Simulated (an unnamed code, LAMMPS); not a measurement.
# Hybrid functionals on liquid (Li,Cs,Rb)F at 1200 K (138 atoms), part 2 of 3

Wanted: a ladder of functionals for liquid (Li,Cs,Rb)F at 1200 K (138 atoms) at one geometry.

unnamed code; Kohn-Sham DFT, PBE, PAW (set soft_1), plane waves.

The cell: 24 Li, 15 Cs, 30 Rb and 69 F. The network of bonds at the start is that of the classical potential that made the cell. The ion parameters were fitted for water, not for melts. The Brillouin zone is sampled at Γ only, in a cell whose shortest periodic width is 15 Å. Spin–orbit coupling is left out.

So far. Step 3 (Plane-wave single point): The r.m.s. force component of 0.38 eV/Å and the pressure of -2.1 GPa set the scale for the differences below.

## (4) Functional HSE06

HSE06 mixes in a quarter of exact exchange at short range, which counters self-interaction, at a higher cost.

This step: Kohn-Sham DFT, HSE06, PAW (set soft_1), plane waves (unnamed code).

File input.yaml:

```yaml
crystal:
  lattice:
    - [15.4036, 0.0, 0.0]
    - [0.0, 15.4036, 0.0]
    - [0.0, 0.0, 15.4036]
  atoms:
    [... the 138 atom lines of step 3 ...]
kpoints:
  mp_grid: { grid: [1, 1, 1] }
hamiltonian:
  xc: hse06
  pseudopotentials: { kind: paw, paw: { folder: soft_1 } }
scf:
  occupations: { method: fixed }
output:
  forces: true
  stress: true
  populations: true
  dos:
    method: { smearing: { sigma: 0.08 } }
    de: 0.1
    projected: { site_lists: { Cs: [Cs], F: [F], Li: [Li], Rb: [Rb] } }
  eigenvalues: true
```

Started as:

```
dft run input.yaml --threads 32 --pin off --max-ram 143360MiB --backend cuda --events-out ev --progress --plain --runs-dir out
```

Log:

```text
Warning: output.stress: scf.convergence.dr2_threshold = 1e-7 eV (the SCF's general default) is looser than the 1.6e-9 eV advised for a printed stress (1e-10 eV for each atom of the cell: 138, of which 16 are counted). What an SCF threshold leaves in a stress goes as its square root, and in the free energy as the threshold itself, and one threshold admits the most on a small cell: [...]
Warning: output.stress: scf.exx.energy_threshold = 1e-6 eV is looser than the 1.6e-7 eV advised for a stress under a hybrid functional (1e-8 eV for each atom of the cell: 138, of which 16 are counted). Every SCF of the exchange loop can meet its threshold on dr2 while the loop round them stops early: [...]
[...]
davidson cushion auto → on  (no smearing: the cushion is to keep the highest requested band from converging to the state above it; pin scf.eigensolver.cushion to override)
[...]
Crystal: 138 atoms, lattice volume = 3654.826 Å³
Basis set: ecut = 420 eV, 71591 PW (Γ), exchange–correlation on 216×216×216 points (8 copies of the dense FFT grid, shifted against one another)
Bands: 618, of which v1, the nominal top of the filled ones, is band 480 counted from 1 (479 counted from 0)
Symmetry: 1 space group operations
[...]
k-points: 1
[...]
SCF iter   1: F=—  HF=-244107.041084 eV  |F-HF|=—  |Δ(HF+E_count)|=         —  Δρ=1.78e-1  dr2=1.74e3  ethr=1.00e-1  ⟨swp⟩=8.0  Hψ=2462  notcnv=0
[...]
SCF iter   2: F=—  HF=-245265.536725 eV  |F-HF|=—  |Δ(HF+E_count)|=    1.16e3  Δρ=3.07e-1  dr2=2.45e4  ethr=1.00e-1  ⟨swp⟩=7.0  Hψ=2802  notcnv=0  recentre
[...]
SCF iter  14: F=-243930.882018 eV  HF=-243930.882157 eV  |F-HF|=1.39e-4  |Δ(HF+E_count)|=   2.19e-4  Δρ=9.45e-5  dr2=2.22e-4  ethr=1.28e-7  ⟨swp⟩=5.0  Hψ=1800  notcnv=0
SCF 1 stopped early in 14 iterations: F = -243930.882018 eV  dr2 = 2.22e-4
[...]
Exchange kernel: α = 0.2500, screened, ω = 0.2079 Å⁻¹, Wigner–Seitz truncation, v(0) = 1030.9565 eV·Å³, q-mesh 1×1×1, nearest image of the exchange supercell L = 15.40 Å, pair-density grid 75×75×75, without the augmentation charges, whose exchange is taken in its separable form (sized by the pseudopotential files, [...]
Frozen-core exchange: fock
SCF iter   1: F=—  HF=-244065.463176 eV  |F-HF|=—  |Δ(HF+E_count)|=         —  Δρ=6.86e-3  dr2=2.34e0  ethr=2.31e-7  ⟨swp⟩=13.0  Hψ=5263  notcnv=0  reapply=1
[...]
SCF iter   2: F=—  HF=-244064.835993 eV  |F-HF|=—  |Δ(HF+E_count)|=   6.27e-1  Δρ=4.75e-3  dr2=3.24e-1  ethr=2.31e-7  ⟨swp⟩=8.0  Hψ=3386  notcnv=0
[...]
SCF iter   7: F=-244064.957444 eV  HF=-244064.957474 eV  |F-HF|=2.98e-5  |Δ(HF+E_count)|=   2.18e-3  Δρ=4.14e-5  dr2=7.93e-5  ethr=3.29e-8  ⟨swp⟩=5.0  Hψ=2167  notcnv=0
SCF 2 stopped early in 7 iterations: F = -244064.957444 eV  dr2 = 7.93e-5
  Residual-converged pass: ⟨swp⟩=5.0  Hψ=1945  notcnv=0  max |occ|·‖R‖ = 6.4e-6 eV (tolerance 6.7e-6 eV)  dr2=7.90e-5  dr2_onsite=2.97e-6  max |Δocc| = 0.0e0
[...]
hybrid outer 1: dexx = +2.559e-1 eV, tail = 5.13e-4 eV
[...]
Frozen-core exchange: fock
SCF iter   1: F=—  HF=-244064.960184 eV  |F-HF|=—  |Δ(HF+E_count)|=         —  Δρ=6.83e-5  dr2=1.13e-4  ethr=2.67e-7  ⟨swp⟩=5.0  Hψ=1625  notcnv=0
[...]
SCF iter   7: F=-244064.960159 eV  HF=-244064.960159 eV  |F-HF|=1.66e-9  |Δ(HF+E_count)|=   7.74e-9  Δρ=2.88e-7  dr2=1.69e-9  ethr=7.89e-12 (applied; sched 1.94e-12)  ⟨swp⟩=4.0  Hψ=1378  notcnv=0
SCF 3 converged in 7 iterations: F = -244064.960159 eV  dr2 = 1.69e-9
[...]
hybrid outer 2: dexx = +6.854e-6 eV, tail = 1.46e-7 eV, Δε = 4.08e-3 eV (about 7.44e-5 eV left of the loop's levels), ΔF = 5.13e-3 eV/Å (tail 4.46e-4)
[...]
Frozen-core exchange: fock
SCF iter   1: F=—  HF=-244064.960160 eV  |F-HF|=—  |Δ(HF+E_count)|=         —  Δρ=1.43e-6  dr2=2.17e-8  ethr=7.59e-11  ⟨swp⟩=13.0  Hψ=2466  notcnv=0  reapply=1
[...]
SCF iter   2: F=-244064.960160 eV  HF=-244064.960160 eV  |F-HF|=2.91e-11  |Δ(HF+E_count)|=   6.49e-9  Δρ=2.95e-7  dr2=1.03e-9  ethr=1.45e-11 (applied; sched 2.17e-12)  ⟨swp⟩=3.0  Hψ=1371  notcnv=0
SCF 4 converged in 2 iterations: F = -244064.960160 eV  dr2 = 1.03e-9
[...]
hybrid SCF converged: 3 outer / 16 inner (+14 warm-up), last move |dexx| = 2.20e-9 eV, tail = 2.27e-9 eV
Stability not checked: this state was not tested for a lower state beside it, because the functional holds exact exchange (a hybrid, or Hartree-Fock), whose exchange loop this test does not read (fock_operator; see scf.lower_state_search)
Free energy (F): -244064.960160 eV
Frozen-core exchange: fock
[...]
Internal energy: -244064.960160 eV  (E = F + TS)
E sigma→0 (E₀):  -244064.960160 eV
Fermi energy:    -0.493290 eV
[...]
Σ components = -244064.960160   (vs F -244064.960160, Δ=0.00e0)
--- Forces (eV/Å), atoms counted from 1 ---
[... 138 lines of forces left out ...]
  max |Σ_I F_I| component: 1.11e-4 eV/Å
--- Stress (GPa, compression-positive) ---
       -2.238995       0.131918       0.126028
        0.131916      -2.524795      -0.198779
        0.126032      -0.198782      -2.925342
  P = ⅓ Tr σ = -2.5630 GPa (-25.630 kbar)
--- Band table (eV) ---
[... left out ...]
--- Löwdin populations: 138 sites ---
  site symbol       q [e]
[... 138 lines, one an atom, left out ...]
  spilling = 0.005370 (of n_electrons = 960.000000)
```

The job ended after 42 s (1 × NVIDIA GB200 with 32 threads of Arm Neoverse V2, shared host; peak memory 14 GiB; 9.7 min of CPU time).

That memory is the host's.

The program notes that the exchange threshold is loose for the stress and the SCF threshold is loose for the stress.

Forces differ from the reference by 32 meV/Å r.m.s., 8.4 % of their size; the pressure by -0.51 GPa and the gap by +1.7 eV.

The run gave:

| Property | Result |
| --- | --- |
| free energy | -244064.9602 eV |
| free energy per atom | -1768.5867 eV/atom |
| SCF cycles | 30 |
| pressure | -2.563 GPa |
| r.m.s. force component | 0.4 eV/Å |
| longest force | 1.626 eV/Å |
| Fermi energy | -0.4933 eV |
| gap (highest filled to lowest empty level) | 5.046 eV |
| spilling of the projection | 0.00537 |

Length of the force by element and coordination:

```tsv
element	coordination	atoms	mean length of the force (eV/Å)	spread	least	most
Cs	all	15	0.553	0.338	0.106	1.25
Cs	3	1	0.591	0	0.591	0.591
Cs	4	6	0.526	0.362	0.216	1.25
Cs	5	6	0.681	0.319	0.106	1.14
Cs	6	2	0.234	0.0553	0.179	0.289
F	all	69	0.642	0.294	0.108	1.63
F	2	1	0.627	0	0.627	0.627
F	3	7	0.816	0.330	0.342	1.41
F	4	25	0.576	0.296	0.108	1.63
F	5	28	0.615	0.263	0.164	1.24
F	6	8	0.795	0.257	0.388	1.20
Li	all	24	0.727	0.254	0.224	1.16
Li	3	11	0.695	0.269	0.224	1.05
Li	4	13	0.754	0.236	0.323	1.16
Rb	all	30	0.555	0.264	0.089	1.27
Rb	4	7	0.744	0.270	0.335	1.27
Rb	5	12	0.545	0.240	0.166	1.11
Rb	6	9	0.396	0.196	0.089	0.823
Rb	7	1	0.798	0	0.798	0.798
Rb	8	1	0.559	0	0.559	0.559
```

Löwdin charges by element and coordination (they lack the spilled electrons, 0.037 e an atom on average):

```tsv
element	coordination	atoms	mean charge (e)	spread	least	most
Cs	all	15	0.941	0.0078	0.931	0.958
Cs	3	1	0.942	0	0.942	0.942
Cs	4	6	0.944	0.0103	0.931	0.958
Cs	5	6	0.939	0.004	0.931	0.945
Cs	6	2	0.936	0.0044	0.932	0.940
F	all	69	-0.803	0.0106	-0.828	-0.780
F	2	1	-0.808	0	-0.808	-0.808
F	3	7	-0.810	0.0132	-0.828	-0.788
F	4	25	-0.803	0.0091	-0.825	-0.786
F	5	28	-0.800	0.0109	-0.823	-0.780
F	6	8	-0.801	0.008	-0.815	-0.790
Li	all	24	0.807	0.0102	0.785	0.827
Li	3	11	0.813	0.0078	0.803	0.827
Li	4	13	0.802	0.0092	0.785	0.814
Rb	all	30	0.901	0.0069	0.887	0.914
Rb	4	7	0.905	0.0061	0.892	0.914
Rb	5	12	0.901	0.006	0.889	0.912
Rb	6	9	0.900	0.0075	0.887	0.911
Rb	7	1	0.892	0	0.892	0.892
Rb	8	1	0.896	0	0.896	0.896
```

Density of states as counts of states in windows of 1 eV (from the Fermi level), total and some projections:

```tsv
from (eV)	to (eV)	total	F p	Cs p
-10	-9	116.7	1.2	0.2
-9	-8	54.4	0.8	0.1
-8	-7	10.4	0.2	10.0
-7	-6	65.6	2.8	61.9
-6	-5	14.0	0.7	13.0
-5	-4	0.0	0.0	0.0
-4	-3	4.4	4.1	0.0
-3	-2	115.7	110.3	1.2
-2	-1	193.5	186.3	1.8
-1	0	98.2	94.9	0.8
0	1	2.2	2.2	0.0
1	4	0.0	0.0	0.0
4	5	0.2	0.0	0.0
```

The curve was stored every 0.100 eV, coarse against its broadening of 0.08 eV, so these counts are rough.

With fixed occupations the program's Fermi level is the highest filled level; weight inside the gap is the broadening of levels at its edges.

Between -26 and -10 eV lie 192 more states.

The stored curve holds about 867 of the 960 electrons; the rest, give or take the few that broadening carries across the Fermi level, lie in deeper levels below its range.

Not all projections were asked for or kept, so they needn't add up to the total.

The levels nearest the highest filled one (over half full), pooled over k-points and spins:

```tsv
level less the highest filled one (eV)	occupation
-0.305	2
-0.295	2
-0.246	2
-0.167	2
-0.0343	2
0	2
5.05	0
5.51	0
5.70	0
5.92	0
5.99	0
6.11	0
```

## (5) Functional r2SCAN (500 eV)

The meta-GGA r2SCAN uses the kinetic energy density as well as the density and its gradient. Besides, the cutoff goes from 420 to 500 eV.

This step: Kohn-Sham DFT, r2SCAN, PAW (set soft_1), plane waves (unnamed code).

Edit input.yaml of step 4 so:

```diff
@@ -10,3 +10,3 @@
 hamiltonian:
-  xc: hse06
+  xc: r2scan
   pseudopotentials: { kind: paw, paw: { folder: soft_1 } }
```

Log:

```text
[...]
GPU FFT provider: cuFFT
GPU libraries: cuBLAS 13.8.1, cuFFT 12.4.0, cuSOLVER 12.3.2
[...]
Crystal: 138 atoms, lattice volume = 3654.826 Å³
Basis set: ecut = 500 eV, 92589 PW (Γ), exchange–correlation on 480×480×480 points (64 copies of the dense FFT grid, shifted against one another)
Bands: 618, of which v1, the nominal top of the filled ones, is band 480 counted from 1 (479 counted from 0)
Symmetry: 1 space group operations
[...]
k-points: 1
[...]
GPU buffer pool allocated for 1728000 grid points (all kernels)
[...]
SCF iter   1: F=—  HF=-244725.410671 eV  |F-HF|=—  |Δ(HF+E_count)|=         —  Δρ=1.47e-1  dr2=1.11e3  dr2_τ=1.66e1  ethr=3.10e-3  ⟨swp⟩=5.0  Hψ=2384  notcnv=0  defer=135
[...]
SCF iter  15: F=—  HF=-244597.496985 eV  |F-HF|=—  |Δ(HF+E_count)|=   4.22e-7  Δρ=5.86e-6  dr2=7.98e-7  dr2_τ=6.11e-8  ethr=1.70e-10  ⟨swp⟩=3.0  Hψ=926  notcnv=0  defer=136
SCF iter  16: F=-244597.496985 eV  HF=-244597.496985 eV  |F-HF|=8.34e-8  |Δ(HF+E_count)|=   6.97e-8  Δρ=9.41e-7  dr2=5.55e-8  dr2_τ=2.23e-9  ethr=1.04e-11  ⟨swp⟩=16.0  Hψ=4765  notcnv=0
SCF 1 converged in 16 iterations: F = -244597.496985 eV  dr2 = 5.55e-8
[...]
SCF converged after 16 iterations
Free energy (F): -244597.496985 eV
[...]
Internal energy: -244597.496985 eV  (E = F + TS)
E sigma→0 (E₀):  -244597.496985 eV
Fermi energy:    0.514705 eV
[...]
Σ components = -244597.496985   (vs F -244597.496985, Δ=0.00e0)
--- Forces (eV/Å), atoms counted from 1 ---
[... 138 lines of forces left out ...]
  max |Σ_I F_I| component: 1.84e-4 eV/Å
--- Stress (GPa, compression-positive) ---
       -2.601751       0.126544       0.089703
        0.126543      -2.940252      -0.196603
        0.089699      -0.196602      -3.305102
  P = ⅓ Tr σ = -2.9490 GPa (-29.490 kbar)
--- Band table (eV) ---
[... left out ...]
--- Löwdin populations: 138 sites ---
  site symbol       q [e]
[... 138 lines, one an atom, left out ...]
  spilling = 0.005629 (of n_electrons = 960.000000)
```

Wall time 5 s (1 × NVIDIA GB200 with 32 threads); peak memory 2.4 GiB.

That memory is the host's; the program planned up to 10.1 GiB on the GPU.

Forces differ from the reference by 29 meV/Å r.m.s., 7.5 % of their size; the pressure by -0.89 GPa and the gap by +0.68 eV.

## (6) Functional LDA

LDA has no gradient correction and tends to overbind. Besides, the PAW files stay those made for the reference's functional, with frozen core and local potential made anew for this one.

This step: Kohn-Sham DFT, LDA, PAW (set soft_1), plane waves (unnamed code).

Edit input.yaml of step 5 so:

```diff
@@ -10,4 +10,4 @@
 hamiltonian:
-  xc: r2scan
-  pseudopotentials: { kind: paw, paw: { folder: soft_1 } }
+  xc: lda
+  pseudopotentials: { kind: paw, paw: { folder: soft_1 }, xc_functional: pbe }
 scf:
```

Log:

```text
[...]
GPU FFT provider: cuFFT
GPU libraries: cuBLAS 13.8.1, cuFFT 12.4.0, cuSOLVER 12.3.2
[...]
Crystal: 138 atoms, lattice volume = 3654.826 Å³
Basis set: ecut = 420 eV, 71591 PW (Γ)
Bands: 618, of which v1, the nominal top of the filled ones, is band 480 counted from 1 (479 counted from 0)
Symmetry: 1 space group operations
[...]
k-points: 1
[...]
GPU buffer pool allocated for 1259712 grid points (all kernels)
[...]
SCF iter   1: F=—  HF=-237670.652444 eV  |F-HF|=—  |Δ(HF+E_count)|=         —  Δρ=1.96e-1  dr2=2.05e3  ethr=3.10e-3  ⟨swp⟩=5.0  Hψ=2201  notcnv=0  defer=130
[...]
SCF iter  18: F=—  HF=-237454.818143 eV  |F-HF|=—  |Δ(HF+E_count)|=   1.56e-7  Δρ=2.85e-6  dr2=3.17e-7  ethr=6.65e-11  ⟨swp⟩=3.0  Hψ=866  notcnv=0  defer=136
SCF iter  19: F=-237454.818143 eV  HF=-237454.818143 eV  |F-HF|=1.30e-8  |Δ(HF+E_count)|=   6.30e-8  Δρ=1.38e-6  dr2=9.24e-8  ethr=1.04e-11  ⟨swp⟩=16.0  Hψ=4573  notcnv=0
SCF 1 converged in 19 iterations: F = -237454.818143 eV  dr2 = 9.24e-8
[...]
SCF converged after 19 iterations
Free energy (F): -237454.818143 eV
[...]
Internal energy: -237454.818143 eV  (E = F + TS)
E sigma→0 (E₀):  -237454.818143 eV
Fermi energy:    0.536153 eV
[...]
Σ components = -237454.818143   (vs F -237454.818143, Δ=0.00e0)
--- Forces (eV/Å), atoms counted from 1 ---
[... 138 lines of forces left out ...]
  max |Σ_I F_I| component: 2.49e-4 eV/Å
--- Stress (GPa, compression-positive) ---
       -4.263188       0.122066       0.130259
        0.122066      -4.317715      -0.146920
        0.130259      -0.146920      -4.822349
  P = ⅓ Tr σ = -4.4678 GPa (-44.678 kbar)
--- Band table (eV) ---
[... left out ...]
--- Löwdin populations: 138 sites ---
  site symbol       q [e]
[... 138 lines, one an atom, left out ...]
  spilling = 0.006714 (of n_electrons = 960.000000)
```

Run time: 3.1 s. Hardware: 1 × NVIDIA GB200 with 32 threads; peak memory 1.7 GiB.

That memory is the host's; the program planned up to 8.2 GiB on the GPU.

Keys that differ from the reference: hamiltonian.pseudopotentials.xc_functional = "pbe" and hamiltonian.xc = "lda".

Forces differ from the reference by 97 meV/Å r.m.s., 25 % of their size; the pressure by -2.4 GPa and the gap by -0.15 eV.

## (7) Functional HSE06, support functions

HSE06 mixes in a quarter of exact exchange at short range, which counters self-interaction, at a higher cost. Besides, the program derives a nominal cutoff of 580 eV for this run, against the reference's 420 and the basis becomes support functions.

This step: Kohn-Sham DFT, HSE06, PAW (set soft_1), localised support functions (medium) (unnamed code).

input.yaml, the sections that differ from step 6:

```yaml
hamiltonian:
  xc: hse06
  pseudopotentials: { kind: paw, paw: { folder: soft_1 } }
scf:
  occupations: { method: fixed }
  eigensolver: { kind: { support_functions: { accuracy: medium } } }
  mixing: { beta: 0.4 }
  max_iter: 150
output:
  forces: true
  stress: true
  populations: true
  dos:
    method: { smearing: { sigma: 0.08 } }
    de: 0.1
    projected: { site_lists: { Cs: [Cs], F: [F], Li: [Li], Rb: [Rb] } }
# crystal, kpoints: as in step 6
```

Log:

```text
Warning: scf.eigensolver.kind.support_functions: disabling space-group detection — the functions' gradient is summed over unrotated k-points, so no spatial operation reduces the k-mesh or symmetrises the density; time reversal is kept, so that k and −k are solved as one point where they differ and the mesh holds both, and exact exchange and, on two spinor components, a DFT+U term hold to it where the run has them: [...]
Warning: basis.ecutwfc = 580 eV, auto-derived: no grid that the accuracy of the support functions lays serves the files at the lower one that their records recommend; a deck with other species or settings can derive another value
settings of this run that can trade accuracy for cost: scf.eigensolver.kind.support_functions [...]
[...]
Crystal: 138 atoms, lattice volume = 3654.826 Å³
Basis set: ecut = 580 eV, 115937 PW (Γ), exchange–correlation on 250×250×250 points (8 copies of the dense FFT grid, shifted against one another)
Bands: 576, of which v1, the nominal top of the filled ones, is band 480 counted from 1 (479 counted from 0)
Symmetry: 1 space group operations
k-points: 1
[...]
Eigensolver: Support functions (medium, 84×84×84 points, laid for a spacing of at most 0.187498 Å, radius 4.764035 Å, up to 5.127826 Å in less dense regions, 1 species' potentials softened for the grid, 2 wholly corrected for its errors in the mean over positions, [...]
[...]
Frozen-core exchange: fock
SCF iter   1: F=—  HF=-244129.710301 eV  |F-HF|=—  |Δ(HF+E_count)|=         —  Δρ=1.27e-1  dr2=1.07e3  ethr=1.00e-1
[...]
SCF iter   6: F=—  HF=-244067.137214 eV  |F-HF|=—  |Δ(HF+E_count)|=   3.91e-1  Δρ=8.92e-3  dr2=7.15e0  ethr=1.51e-3  κ⁻¹=1.7e-3(r=4)
SCF iter   7: F=—  HF=-244063.978885 eV  |F-HF|=—  |Δ(HF+E_count)|=    3.16e0  Δρ=8.34e-3  dr2=3.01e0  ethr=7.44e-4  κ⁻¹=7.1e-4(r=5)
[...]
SCF iter  24: F=—  HF=-244065.441614 eV  |F-HF|=—  |Δ(HF+E_count)|=   1.56e-3  Δρ=6.72e-6  dr2=2.80e-6  ethr=4.78e-10  κ⁻¹=1.1e-4(r=8)
[...]
SCF iter  26: F=-244065.443481 eV  HF=-244065.443482 eV  |F-HF|=5.32e-7  |Δ(HF+E_count)|=   5.43e-4  Δρ=4.59e-6  dr2=7.79e-7  ethr=1.38e-10
No other occupation of the levels around the gap (5.047 eV) was tried. Of the excitations found among 13 occupied and 13 unoccupied levels over 7.14 eV the one that comes closest to being self-consistent, from an occupied level near F atom 103 (88 % of it band 479) into an unoccupied one near Rb atom 45 (76 % of it band 480), [...]
SCF 1 converged in 26 iterations: F = -244065.461847 eV  dr2 = 7.79e-7
[...]
output.dos: on the support functions the solved levels are converged up to 8.214 eV from the Fermi level, so that the curves end at 7.723 eV, below the run's highest bands: a larger scf.n_extra_bands or scf.max_iter (beside forces or a stress its default or more) can extend them
SCF converged after 26 iterations
[...]
Free energy (F): -244065.461847 eV
Frozen-core exchange: fock
[...]
Internal energy: -244065.461847 eV  (E = F + TS)
E sigma→0 (E₀):  -244065.461847 eV
Fermi energy:    -0.493386 eV
[...]
Σ components = -244065.461847   (vs F -244065.461847, Δ=0.00e0)
Long-range exchange: its coarse grid errs by some 1.8e-4 eV a cell, by an estimate without the compensation charges of PAW files and what lies past its reach
--- Forces (eV/Å), atoms counted from 1 ---
[... 138 lines of forces left out ...]
  max |Σ_I F_I| component: 5.21e-3 eV/Å
--- Stress (GPa, compression-positive) ---
       -2.245602       0.132107       0.126398
        0.132105      -2.530602      -0.198590
        0.126402      -0.198593      -2.931595
  P = ⅓ Tr σ = -2.5693 GPa (-25.693 kbar)
--- Band table (eV) ---
[... left out ...]
  guard bands above this table: 41 of the run's 576 bands (output.publish_guard_bands: true publishes all)
--- Löwdin populations: 138 sites ---
  site symbol       q [e]
[... 138 lines, one an atom, left out ...]
  spilling = 0.005374 (of n_electrons = 960.000000)
```

Elapsed: 30 s, on 1 × NVIDIA GB200 with 32 threads; peak memory 3.7 GiB.

That memory is the host's.

The program notes that the band table was not solved further than the SCF left it and it switched symmetry off.

Keys that differ from the reference: hamiltonian.xc = "hse06", support_functions.accuracy = "medium", scf.max_iter = 150 and scf.mixing.beta = 0.4.

Forces differ from the reference by 32 meV/Å r.m.s., 8.5 % of their size; the pressure by -0.51 GPa and the gap by +1.7 eV. Against plane waves with the same functional the forces differ by 0.55 meV/Å r.m.s.

[end of part 2 of 3]

[Logs are printed without paths, hosts, clocks, repeated set-up lines and the standing remarks that a program may print on its own settings, such as how far it seeks lower states.]

[Hosts, paths, dates, database ids (printed as entryN), source tags and the programs' standing remarks are cut or masked in the printed files.]
